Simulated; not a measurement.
## Quasiparticle gap of Si2MoN4 (MoSi2N4-type monolayer)

How far does one-shot GW move the PBEsol gap of Si2MoN4 (MoSi2N4-type monolayer)?

Main program and level: unnamed code; PBEsol, then G0W0 on it, plane waves, PAW.

**1. Set-up**

The cell holds 7 atoms: 1 Mo, 4 N and 2 Si. Cell: a = 2.890 Å, b = 2.890 Å, c = 37.100 Å, α = 90.0°, β = 90.0°, γ = 120.0°. Vacuum lies along c.

Structure file:

```cif
data_structure
_symmetry_space_group_name_H-M 'P 1'
_symmetry_Int_Tables_number 1
_cell_length_a 2.8899
_cell_length_b 2.8899
_cell_length_c 37.1000
_cell_angle_alpha 90.000
_cell_angle_beta 90.000
_cell_angle_gamma 120.000
_cell_volume 268.33
loop_
_atom_site_label
_atom_site_type_symbol
_atom_site_fract_x
_atom_site_fract_y
_atom_site_fract_z
_atom_site_occupancy
Mo1 Mo 0.00000 0.00000 0.50000 1
N2 N 0.33333 0.66667 0.53330 1
N3 N 0.33333 0.66667 0.46670 1
Si4 Si 0.33333 0.66667 0.58020 1
Si5 Si 0.33333 0.66667 0.41980 1
N6 N 0.66667 0.33333 0.59391 1
N7 N 0.66667 0.33333 0.40609 1
```

The structure was relaxed with PBEsol. The runs that relaxed it are not among those shown. The default PAW set here is soft_2. Its files were made with PBE. The Coulomb interaction is cut off across the vacuum.

**2. Bands along the symmetry lines**

Levels along a band path, at the cheap level, show where the edges lie and whether the meshes to come will hold them.

This step: DFT, PBEsol, plane waves, PAW.

input.yaml

```yaml
crystal:
  lattice:
    - [2.8898995582, 0.0, 0.0]
    - [-1.4449497791, 2.5027264318, 0.0]
    - [0.0, 0.0, 37.1]
  atoms:
    - { symbol: Mo, position: [0.0, 0.0, 0.5] }
    - { symbol: "N", position: [0.3333333333, 0.6666666667, 0.5332982287] }
    - { symbol: "N", position: [0.3333333333, 0.6666666667, 0.4667017713] }
    - { symbol: Si, position: [0.3333333333, 0.6666666667, 0.5802011075] }
    - { symbol: Si, position: [0.3333333333, 0.6666666667, 0.4197988925] }
    - { symbol: "N", position: [0.6666666667, 0.3333333333, 0.5939103712] }
    - { symbol: "N", position: [0.6666666667, 0.3333333333, 0.4060896288] }
  periodic: [true, true, false]
kpoints:
  mp_grid: { grid: [9, 9, 1] }
  band_path:
    path:
      - [0, 0, 0]
      - [0.5, 0, 0]
      - [0.3333333333333, 0.3333333333333, 0]
      - [0, 0, 0]
    npoints: 10
hamiltonian:
  xc: pbesol
scf:
  occupations: { method: fermi_dirac, width: 0.02 }
  n_extra_bands: 6
output:
  eigenvalues: true
  write_density: true
  write_potential: true
  elf: true
  volumetric_format: npy
```

Run with:

```sh
$ dft run input.yaml --threads 3 --pin off --max-ram 92160MiB --backend cuda --events-out ev --progress --plain --runs-dir out --devices 1 --max-vram 13GiB
```

Numbers of over 12 decimals in the logs are rounded to 6 here.

What it wrote:

```text
scf.n_extra_bands = 6 over 21 filled bands (N_el = 42.0): the run solves 27 bands
GPUs: using 1 of 1 available (devices: 1).
Engine: dft, x86_64-unknown-linux-gnu
Pseudopotentials: kind: paw
Pseudopotential: Mo, paw, valence charge 14, recommended cutoff 420 eV (normal), Mo.paw
Pseudopotential: N, paw, valence charge 5, recommended cutoff 420 eV (normal), N.paw
Pseudopotential: Si, paw, valence charge 4, recommended cutoff 420 eV (normal), Si.paw
Functional definition: PBEsol
  exchange = pbesol_x
  correlation = pbesol_c
device memory: the entry about to start is reckoned to put 2.0 GiB on a device that reports 38.4 GiB free (of which the cap on the GPU budget leaves the run 13.0 GiB)
GPU FFT provider: cuFFT
GPU libraries: cuBLAS 13.8.2, cuFFT 12.4.0, cuSOLVER 12.3.4
Crystal: 7 atoms, lattice volume = 268.330 Å³
Basis set: ecut = 420 eV, 5259 PW (Γ)
Bands: 27, of which v1, the nominal top of the filled ones, is band 21 counted from 1 (20 counted from 0)
Symmetry: 12 space group operations
Space group: P-6m2 (ITA 187), of the structure as read, at distance tolerance 6.4e-5 Å
k-points: 12 of 81 (time reversal used)
Non-local potential: Mo, projectors of the file, l = 0: 3, l = 1: 2, l = 2: 2, l = 3: 1
Non-local potential: N, projectors of the file, l = 0: 2, l = 1: 2, l = 2: 1
Non-local potential: Si, projectors of the file, l = 0: 2, l = 1: 2, l = 2: 2
PAW form: soft (Blöchl's): semilocal exchange-correlation on the pseudo side does not see the compensation charge
PAW frozen core: Mo, regenerated for the run's functional, and the local potential with it (the file was generated under x = pbe(κ = 0.804, μ = 0.219515), c = pbe(β = 0.066725))
PAW frozen core: N, regenerated for the run's functional, and the local potential with it (the file was generated under x = pbe(κ = 0.804, μ = 0.219515), c = pbe(β = 0.066725))
PAW frozen core: Si, regenerated for the run's functional, and the local potential with it (the file was generated under x = pbe(κ = 0.804, μ = 0.219515), c = pbe(β = 0.066725))
PAW one-centre angular grid: Mo, 590 points (default); XC on 64 Gauss nodes
PAW one-centre angular grid: N, 110 points (default); XC on 64 Gauss nodes
PAW one-centre angular grid: Si, 110 points (default); XC on 64 Gauss nodes
Initial density: superposition of atomic densities (neutral atoms: chi_scale 0, normalization atom), corrected by the library's trained network
Initial wavefunctions: pseudopotential atomic-orbital guess
GPU buffer pool allocated for 100000 grid points (all kernels)
GPU transforms: local potential and band sums: pruned to the plane-wave sphere, on 20×20×250
Functional: x = pbesol(κ = 0.804, μ = 0.123457), c = pbesol(β = 0.046)
SCF iter   1: F=—  HF=-7661.919650 eV  |F-HF|=—  |Δ(HF+E_count)|=         —  Δρ=6.80e-3  dr2=1.10e-1  ethr=1.77e-3  ⟨swp⟩=15.6  Hψ=2990  notcnv=0
preconditioner: auto → Resta (q_TF=auto, 2.003 Å⁻¹)  ε∞=2.3  [insulator: Δε(μ)=1.755 eV  Ē_g=11.446 eV  σ=0.020 eV  W_gap=1.00  n_scr=22 (ndim 8)  ℏωp=13.2 eV  f_vac=0.722  D(μ)=0.00/eV (n_scr^D=0)  ε∞_Penn≈2.3  vacuum switching on, ρ_ref=9.5e-3 e/Å³]
SCF iter   2: F=—  HF=-7661.894968 eV  |F-HF|=—  |Δ(HF+E_count)|=   2.47e-2  Δρ=2.34e-3  dr2=1.37e-2  ethr=2.61e-4  ⟨swp⟩=3.4  Hψ=870  notcnv=0  defer=24
SCF iter   3: F=—  HF=-7661.895627 eV  |F-HF|=—  |Δ(HF+E_count)|=   6.59e-4  Δρ=1.43e-3  dr2=5.68e-3  ethr=3.27e-5  ⟨swp⟩=3.2  Hψ=790  notcnv=0  defer=24
SCF iter   4: F=—  HF=-7661.895546 eV  |F-HF|=—  |Δ(HF+E_count)|=   8.05e-5  Δρ=6.47e-4  dr2=6.49e-4  ethr=1.35e-5  ⟨swp⟩=2.6  Hψ=537  notcnv=0  defer=24
SCF iter   5: F=—  HF=-7661.896086 eV  |F-HF|=—  |Δ(HF+E_count)|=   5.39e-4  Δρ=1.99e-4  dr2=1.35e-4  ethr=1.55e-6  ⟨swp⟩=3.4  Hψ=733  notcnv=0  defer=24
SCF iter   6: F=—  HF=-7661.896076 eV  |F-HF|=—  |Δ(HF+E_count)|=   9.79e-6  Δρ=5.62e-5  dr2=1.03e-5  ethr=3.21e-7  ⟨swp⟩=3.1  Hψ=644  notcnv=0  defer=24
SCF iter   7: F=—  HF=-7661.895916 eV  |F-HF|=—  |Δ(HF+E_count)|=   1.60e-4  Δρ=1.81e-5  dr2=1.20e-6  ethr=2.45e-8  ⟨swp⟩=3.2  Hψ=729  notcnv=0  defer=24
SCF iter   8: F=-7661.895917 eV  HF=-7661.895917 eV  |F-HF|=1.75e-8  |Δ(HF+E_count)|=   8.87e-7  Δρ=5.06e-6  dr2=7.49e-8  ethr=2.38e-10  ⟨swp⟩=15.0  Hψ=1925  notcnv=0
SCF 1 converged in 8 iterations: F = -7661.895917 eV  dr2 = 7.49e-8
  greatest PAW one-centre occupation: 0.999 electrons in one spin orbital (limit 2), on the Mo atom at site 0 (counted from 0), in its partial waves of l = 0
device memory: the entry about to start is reckoned to put 2.3 GiB on a device that reports 39.7 GiB free (of which the cap on the GPU budget leaves the run 13.0 GiB)
NSCF: frozen V_eff on 31 k-points, pencils in batches of 32, up to order 120
WARN: The output density's exchange-correlation potential varies sharply where the density is thin. Do not read a vacuum level from v_tot or v_xc, or from such a field of the output density. On a cell that repeats whose density bears no net charge and no dipole along the vacuum's axis use v_es (v_loc + v_h of the components); under efield.dipole_correction with no amplitude use v_es + v_field, which holds any externa [...]
SCF converged after 8 iterations
Free energy (F): -7661.895917 eV
Harris-Foulkes:  -7661.895917 eV  (|F-HF|=1.75e-8)
Internal energy: -7661.895917 eV  (E = F + TS)
E sigma→0 (E₀):  -7661.895917 eV
Fermi energy:    -4.526948 eV
--- Per-component energies (eV) ---
  E_band       = -816.698212
  E_kinetic    = 1063.997816
  E_local      = -149067.112752  (includes V_loc(G=0)·N_el)
  E_nonlocal   = 374.318076
  E_hartree    = 73836.447060
  E_xc         = -535.408457
  E_vxc        = -633.553283  (∫ρ·V_xc dr)
  E_paw        = -4632.233245  (= ΣΔE_a)
  E_vpaw       = -227.245599  (= ΣTr[D̂ρ^β])
  E_aug_tail   = 0.000480  (compensation charges beyond the density's cutoff)
  E_ewald      = 71297.710290
  E_core_change = 0.384816  (= ΣΔE_core)
  E_smearing   = -0.000000  (= −TS)
  E_closure    = -0.000000  (closes the sum)
  Σ components = -7661.895917   (vs F -7661.895917, Δ=0.00e0)
--- Band table (eV; the first three rows and the last of 12) ---
  k-point 0: bands = [... 17 lower, -8.0332, -8.0332, -7.7588, -5.3841, -2.5572, -2.5572, -2.2696, -2.2696, ... 2 higher]
  k-point 1: bands = [... 17 lower, -8.2899, -8.2674, -7.5583, -5.6478, -2.7357, -2.6017, -2.3482, -1.9393, ... 2 higher]
  k-point 2: bands = [... 17 lower, -8.6903, -8.6165, -7.6874, -6.3897, -2.6622, -2.6462, -2.0682, -1.2382, ... 2 higher]
  k-point 11: bands = [... 17 lower, -8.4712, -8.0374, -7.6668, -5.7557, -3.6559, -1.2555, -0.3892, -0.3225, ... 2 higher]
```

It took 11 s on 1 × NVIDIA H100 80GB HBM3 (shared by 6 runs) with 3 threads of AMD EPYC 7R13 (Zen 3), shared host; peak memory 0.96 GiB; 6 s of CPU time.

The column dr2 measures how far the density is from self-consistency, as an energy; F and HF (Harris–Foulkes) agree once it is small.

Numbers from this step:

| Item | Value |
| --- | --- |
| filled bands | 21 |
| gap | 1.728 eV |
| valence top at | Γ |
| conduction bottom at | K |
| least direct gap | 2.100 eV |
| cell height | 37.1 Å |
| thickness between outer atoms | 6.968 Å |
| ionisation potential (top face) | 5.384 eV |
| electron affinity (top face) | 3.656 eV |

The gap is indirect, with the least direct gap 0.37 eV higher.

Electronic bands along the path, in eV, zero at the top of the highest nominally filled band:

| point | band 18 | band 19 | band 20 | band 21 | band 22 | band 23 | band 24 | band 25 |
| --- | --- | --- | --- | --- | --- | --- | --- | --- |
| Γ | -2.65 | -2.65 | -2.37 | 0.00 | 2.83 | 2.83 | 3.11 | 3.11 |
| halfway | -3.39 | -3.05 | -2.31 | -1.16 | 2.73 | 2.78 | 3.37 | 4.32 |
| M | -2.80 | -2.03 | -1.97 | -1.07 | 2.30 | 2.80 | 3.15 | 3.50 |
| halfway | -3.22 | -2.48 | -2.12 | -0.78 | 2.44 | 3.58 | 3.85 | 4.21 |
| K | -3.09 | -2.65 | -2.28 | -0.37 | 1.73 | 4.13 | 4.99 | 5.06 |
| halfway | -2.96 | -2.76 | -2.36 | -1.34 | 2.75 | 2.97 | 3.53 | 4.56 |
| Γ | -2.65 | -2.65 | -2.37 | 0.00 | 2.83 | 2.83 | 3.11 | 3.11 |

Valence density in the ca plane at fractional y = 0.667, with atoms of N and Si within 0.2 Å of it. It is the smooth field of the valence electrons, not physical close to the nuclei.

Values in e/Å³, 5 rows by 16 columns, each cell a mean:
```
0.0 0.0 0.0 0.0 0.0 0.0 0.0 0.4 0.5 0.1 0.3 1.0 0.3 0.1 0.5 0.4
0.0 0.0 0.0 0.0 0.0 0.0 0.0 0.3 0.5 0.3 0.5 0.7 0.5 0.3 0.5 0.3
0.0 0.0 0.0 0.0 0.0 0.0 0.0 0.2 0.3 1.1 2.2 0.5 2.2 1.1 0.3 0.2
0.0 0.0 0.0 0.0 0.0 0.0 0.0 0.2 0.2 1.5 2.7 0.5 2.7 1.5 0.2 0.2
0.0 0.0 0.0 0.0 0.0 0.0 0.0 0.3 0.4 0.4 0.9 0.5 0.9 0.4 0.4 0.3
```
Columns run along c (16.0 Å, from fractional 0.20 to 0.63 of the cell), rows up along a (2.9 Å). Atoms in or near the plane, at fractional coordinates: N at (0.53, 0.33), N at (0.47, 0.33), Si at (0.58, 0.33), Si at (0.42, 0.33).

ELF in the ca plane at fractional y = 0.667, with atoms of N and Si within 0.2 Å of it. It is the smooth field of the valence electrons, not physical close to the nuclei.

Ten even steps from '0' (0.00) to '9' (0.87), each cell a mean:
```
00000000000000000135788741122135311211368876
00000000000000000135788741111135411111368876
00000000000000000024678742466422236643368864
00000000000000000002455336888841378887335542
00000000000000000001221239953861484499422221
00000000000000000001221239953762484499422121
00000000000000000001354326888841388897324542
00000000000000000013678733577522247753368864
```
Columns run along c (16.0 Å, from fractional 0.20 to 0.63 of the cell), rows up along a (2.9 Å). Atoms in or near the plane, at fractional coordinates: N at (0.53, 0.33), N at (0.47, 0.33), Si at (0.58, 0.33), Si at (0.42, 0.33).

**3. The quasiparticle correction**

G0W0 replaces the xc potential by the self-energy, built once from these orbitals. Only a window of levels is corrected, while the sums run over the empty bands that the input names.

This step: G0W0 on PBEsol, plane waves, PAW.

input.yaml, the sections that differ from step 2:

```yaml
kpoints:
  mp_grid: { grid: [9, 9, 1] }
scf:
  occupations: { method: fixed }
  convergence: { dr2_threshold: 1.0e-10 }
gw:
  n_empty_bands: 702
  ecut_chi: 110.0
  qp_bands: [v2, c2]
  qp_kpoints: band_edges
  screening: { model: contour_deformation }
# crystal, hamiltonian: as in step 2
# output: removed
```

What it wrote:

```text
GPUs: using 1 of 1 available (devices: 1).
[...]
GPU FFT provider: cuFFT
GPU libraries: cuBLAS 13.8.2, cuFFT 12.4.0, cuSOLVER 12.3.4
Crystal: 7 atoms, lattice volume = 268.330 Å³
Basis set: ecut = 420 eV, 5259 PW (Γ)
Bands: 28, of which v1, the nominal top of the filled ones, is band 21 counted from 1 (20 counted from 0)
Symmetry: 12 space group operations
[...]
k-points: 12 of 81 (time reversal used)
[...]
GPU buffer pool allocated for 100000 grid points (all kernels)
[...]
SCF iter   1: F=—  HF=-7661.918892 eV  |F-HF|=—  |Δ(HF+E_count)|=         —  Δρ=6.74e-3  dr2=1.08e-1  ethr=1.77e-3  ⟨swp⟩=8.0  Hψ=2291  notcnv=0  defer=59
[...]
SCF iter  12: F=-7661.895917 eV  HF=-7661.895917 eV  |F-HF|=7.28e-11  |Δ(HF+E_count)|=  5.82e-11  Δρ=6.81e-8  dr2=1.37e-11  ethr=1.00e-12  ⟨swp⟩=22.1  Hψ=2092  notcnv=0
SCF 1 converged in 12 iterations: F = -7661.895917 eV  dr2 = 1.37e-11
[...]
NSCF: frozen V_eff on 12 k-points, pencils in batches of 32, up to order 112
the band table was solved once the SCF had ended and its energy, with any forces and stress, was formed, with the checks that follow a solve (2454 applications of the Hamiltonian). They found nothing against the state; the energy, forces and stress were not computed again (output.eigenvalues in the input reference)
[...]
NSCF: frozen V_eff on 12 k-points
G₀W₀ screening: q 1/12
[... further progress lines ...]
[...]
SCF converged after 12 iterations
Free energy (F): -7661.895917 eV
[...]
Internal energy: -7661.895917 eV  (E = F + TS)
E sigma→0 (E₀):  -7661.895917 eV
Fermi energy:    -5.384465 eV
[...]
--- Band table (eV; the first three rows and the last of 12) ---
  k-point 0: bands = [... 17 lower, -8.0336, -8.0336, -7.7592, -5.3845, -2.5576, -2.5576, -2.2700, -2.2700, ... 3 higher]
  k-point 1: bands = [... 17 lower, -8.2902, -8.2678, -7.5587, -5.6481, -2.7361, -2.6021, -2.3486, -1.9397, ... 3 higher]
  k-point 2: bands = [... 17 lower, -8.6907, -8.6169, -7.6879, -6.3901, -2.6625, -2.6465, -2.0685, -1.2386, ... 3 higher]
  k-point 11: bands = [... 17 lower, -8.4716, -8.0378, -7.6672, -5.7561, -3.6563, -1.2558, -0.3895, -0.3228, ... 3 higher]
  ° read free of the cell's end (the report's vacuum.weakly_bound_levels)
--- G₀W₀: contour deformation, 7 samples at zero and on the imaginary axis and 2 off it, 81 q-points, 702 empty bands' worth ---
  eigenvalues of the whole cell's RPA ε∞ on this k-mesh (on a slab, of 1 + 4πα/V) = 1.2054, 3.0864, 3.0864; static W/v taken at q = 0 is 0.506264
  gw.qp_kpoints: band_edges: 9 of 12 stored k-points solved, in 1 pass; an edge of the gap read off the rows below is read off those points alone
    valence top: of the k-points left out ik 7 came nearest to being solved in a further pass, in band 21 (counted from 1, as in the quasiparticle table): it holds the edge there only if its correction is more favourable than any solved in that band by at least 1.141 eV; those differ by 0.182 eV
    conduction bottom: of the k-points left out ik 9 came nearest to being solved in a further pass, in band 22 (counted from 1, as in the quasiparticle table): it holds the edge there only if its correction is more favourable than any solved in that band by at least 0.975 eV; those differ by 0.087 eV
    ik  band        ε_KS         Σx   Σc(E_QP)       V_xc       Z   E_QP_lin       E_QP  E_QP is
     0    20     -7.7592   -21.1349     3.2068   -17.2714  0.7551    -8.4250    -8.4158  root
     0    21     -5.3845   -20.9102     0.9082   -19.9155  0.7551    -5.4710    -5.4708  root
     0    22     -2.5576   -15.1575    -4.1587   -20.1780  0.7463    -1.6796    -1.6958  root
     0    23     -2.5576   -15.1575    -4.1587   -20.1780  0.7463    -1.6796    -1.6958  root
     1    20     -7.5587   -21.6048     3.1445   -17.9038  0.7543    -8.1213    -8.1151  root
     1    21     -5.6481   -20.9982     1.1028   -19.7902  0.7528    -5.7535    -5.7533  root
     1    22     -2.7361   -14.4333    -4.0932   -19.3726  0.7557    -1.8753    -1.8901  root
     1    23     -2.6021   -15.2737    -4.1829   -20.3219  0.7468    -1.7205    -1.7368  root
     2    20     -7.6879   -21.3843     3.1948   -17.5830  0.7530    -8.3023    -8.2943  root
     2    21     -6.3901   -20.5803     1.3249   -19.1293  0.7475    -6.5166    -6.5163  root
     2    22     -2.6625   -15.5961    -4.3171   -20.7970  0.7475    -1.7619    -1.7788  root
     2    23     -2.6465   -14.7195    -4.1430   -19.7097  0.7537    -1.7836    -1.7993  root
     3    20     -7.6046   -21.2444     3.2144   -17.3449  0.7531    -8.2998    -8.2896  root
     3    21     -6.6881   -20.2269     1.4554   -18.5837  0.7488    -6.8765    -6.8758  root
     3    22     -2.5524   -16.2477    -4.6457   -21.8199  0.7447    -1.6060    -1.6259  root
     3    23     -2.5149   -14.1809    -4.3670   -19.4266  0.7543    -1.6182    -1.6362  root
     4    20     -7.3938   -21.3645     3.2600   -17.3782  0.7539    -8.1310    -8.1200  root
     4    21     -6.4954   -20.0772     1.4078   -18.4425  0.7557    -6.7233    -6.7224  root
     4    22     -2.9733    -8.7151    -4.3331   -13.8971  0.7956    -2.1119    -2.1245  root
     4    23     -2.5353   -10.1447    -4.4395   -15.4915  0.7806    -1.6108    -1.6280  root
     5    20     -7.5563   -21.7738     3.1436   -18.1098  0.7531    -8.0820    -8.0767  root
     5    21     -6.1742   -20.8211     1.2954   -19.4051  0.7488    -6.2950    -6.2948  root
     5    22     -2.7646   -14.8622    -4.1262   -19.8361  0.7541    -1.9022    -1.9169  root
     5    23     -2.5632   -15.3576    -4.2600   -20.4869  0.7471    -1.6768    -1.6939  root
     8    20     -7.3875   -21.5169     3.2849   -17.5150  0.7532    -8.1149    -8.1045  root
     8    21     -6.2947   -20.6252     1.3381   -19.1181  0.7546    -6.4642    -6.4637  root
     8    22     -2.6604   -16.9426    -4.4691   -22.3246  0.7400    -1.7269    -1.7476  root
     8    23     -2.4178    -9.2696    -4.4959   -14.6379  0.7874    -1.5309    -1.5456  root
    10    20     -7.7315   -21.3901     3.3385   -17.3019  0.7503    -8.4937    -8.4813  root
    10    21     -6.1285   -20.8616     1.0992   -19.6656  0.7533    -6.2254    -6.2252  root
    10    22     -3.1347   -17.1684    -3.8883   -21.9242  0.7454    -2.2518    -2.2671  root
    10    23     -1.4414   -16.0769    -5.2867   -22.2815  0.7273    -0.4939    -0.5235  root
    11    20     -7.6672   -20.9708     3.0152   -17.2084  0.7530    -8.4265    -8.4144  root
    11    21     -5.7561   -20.7890     0.7318   -20.0124  0.7569    -5.8009    -5.8009  root
    11    22     -3.6563   -17.2374    -3.4619   -21.5390  0.7507    -2.8047    -2.8166  root
    11    23     -1.2558   -15.9516    -5.3571   -22.2124  0.7244    -0.3240    -0.3521  root
```

Elapsed: 2.6 min, on 1 × NVIDIA H100 80GB HBM3 (shared by 6 runs) with 3 threads; peak memory 3.1 GiB; 4.5 min of CPU time.

This step gave:

- bands summed: 723
- plane waves in the screening matrix: 765
- q-points in the mesh: 81
- G0W0 gap on the mesh: 2.654 eV
- k of the valence top: 0, 0, 0
- k of the conduction bottom: 0.3333, 0.3333, 0
- starting gap on the mesh: 1.728 eV
- Z at the valence top: 0.7551
- Z at the conduction bottom: 0.7507
- least direct G0W0 gap on the computed points: 2.984 eV

The gap on the mesh goes from 1.73 eV to 2.65 eV, a correction of +0.93 eV. Between the two edge states, bare exchange in place of the xc potential would open the gap by 5.30 eV, and correlation takes back 4.37 eV.

Limits: finite bands, cutoff and mesh; coarse mesh for a sheet; no spin-orbit coupling. v1 is the top filled band, c1 the lowest empty one. Levels before and after the correction, in eV, zero at the valence-band top of each column:

|  | conduction bottom | valence top |
| --- | --- | --- |
| Kohn-Sham | 1.73 | 0.00 |
| G0W0 | 2.65 | 0.00 |

|  | level | occupation | energy (eV) |
| --- | --- | --- | --- |
| Kohn-Sham | Γ v2 | 2 | -2.375 |
| Kohn-Sham | Γ v1 | 2 | 0.000 |
| Kohn-Sham | Γ c1-c2 | 0 | 2.827 |
| Kohn-Sham | (0.333 0.333 0) v2 | 2 | -2.283 |
| Kohn-Sham | (0.333 0.333 0) v1 | 2 | -0.372 |
| Kohn-Sham | (0.333 0.333 0) c1 | 0 | 1.728 |
| Kohn-Sham | (0.333 0.333 0) c2 | 0 | 4.129 |
| G0W0 | Γ v2 | 2 | -2.945 |
| G0W0 | Γ v1 | 2 | 0.000 |
| G0W0 | Γ c1-c2 | 0 | 3.775 |
| G0W0 | (0.333 0.333 0) v2 | 2 | -2.944 |
| G0W0 | (0.333 0.333 0) v1 | 2 | -0.330 |
| G0W0 | (0.333 0.333 0) c1 | 0 | 2.654 |
| G0W0 | (0.333 0.333 0) c2 | 0 | 5.119 |

(Continued in part 2 of 2.)

[Paths, hosts, dates, memory and timing lines, banners, echoed tables and standing remarks are left out of the program output.]

[Logs are printed without paths, hosts, clocks, repeated set-up lines and the standing remarks that a program may print on its own settings, such as how far it seeks lower states.]

[Runs of the session that timed out or met a known fault of the program may be left out.]

[Cells called generated may have been cut or substituted from an entry of the Crystallography Open Database or the Materials Project.]

[Hosts, paths, dates, database ids (printed as entryN), source tags and the programs' standing remarks are cut or masked in the printed files.]
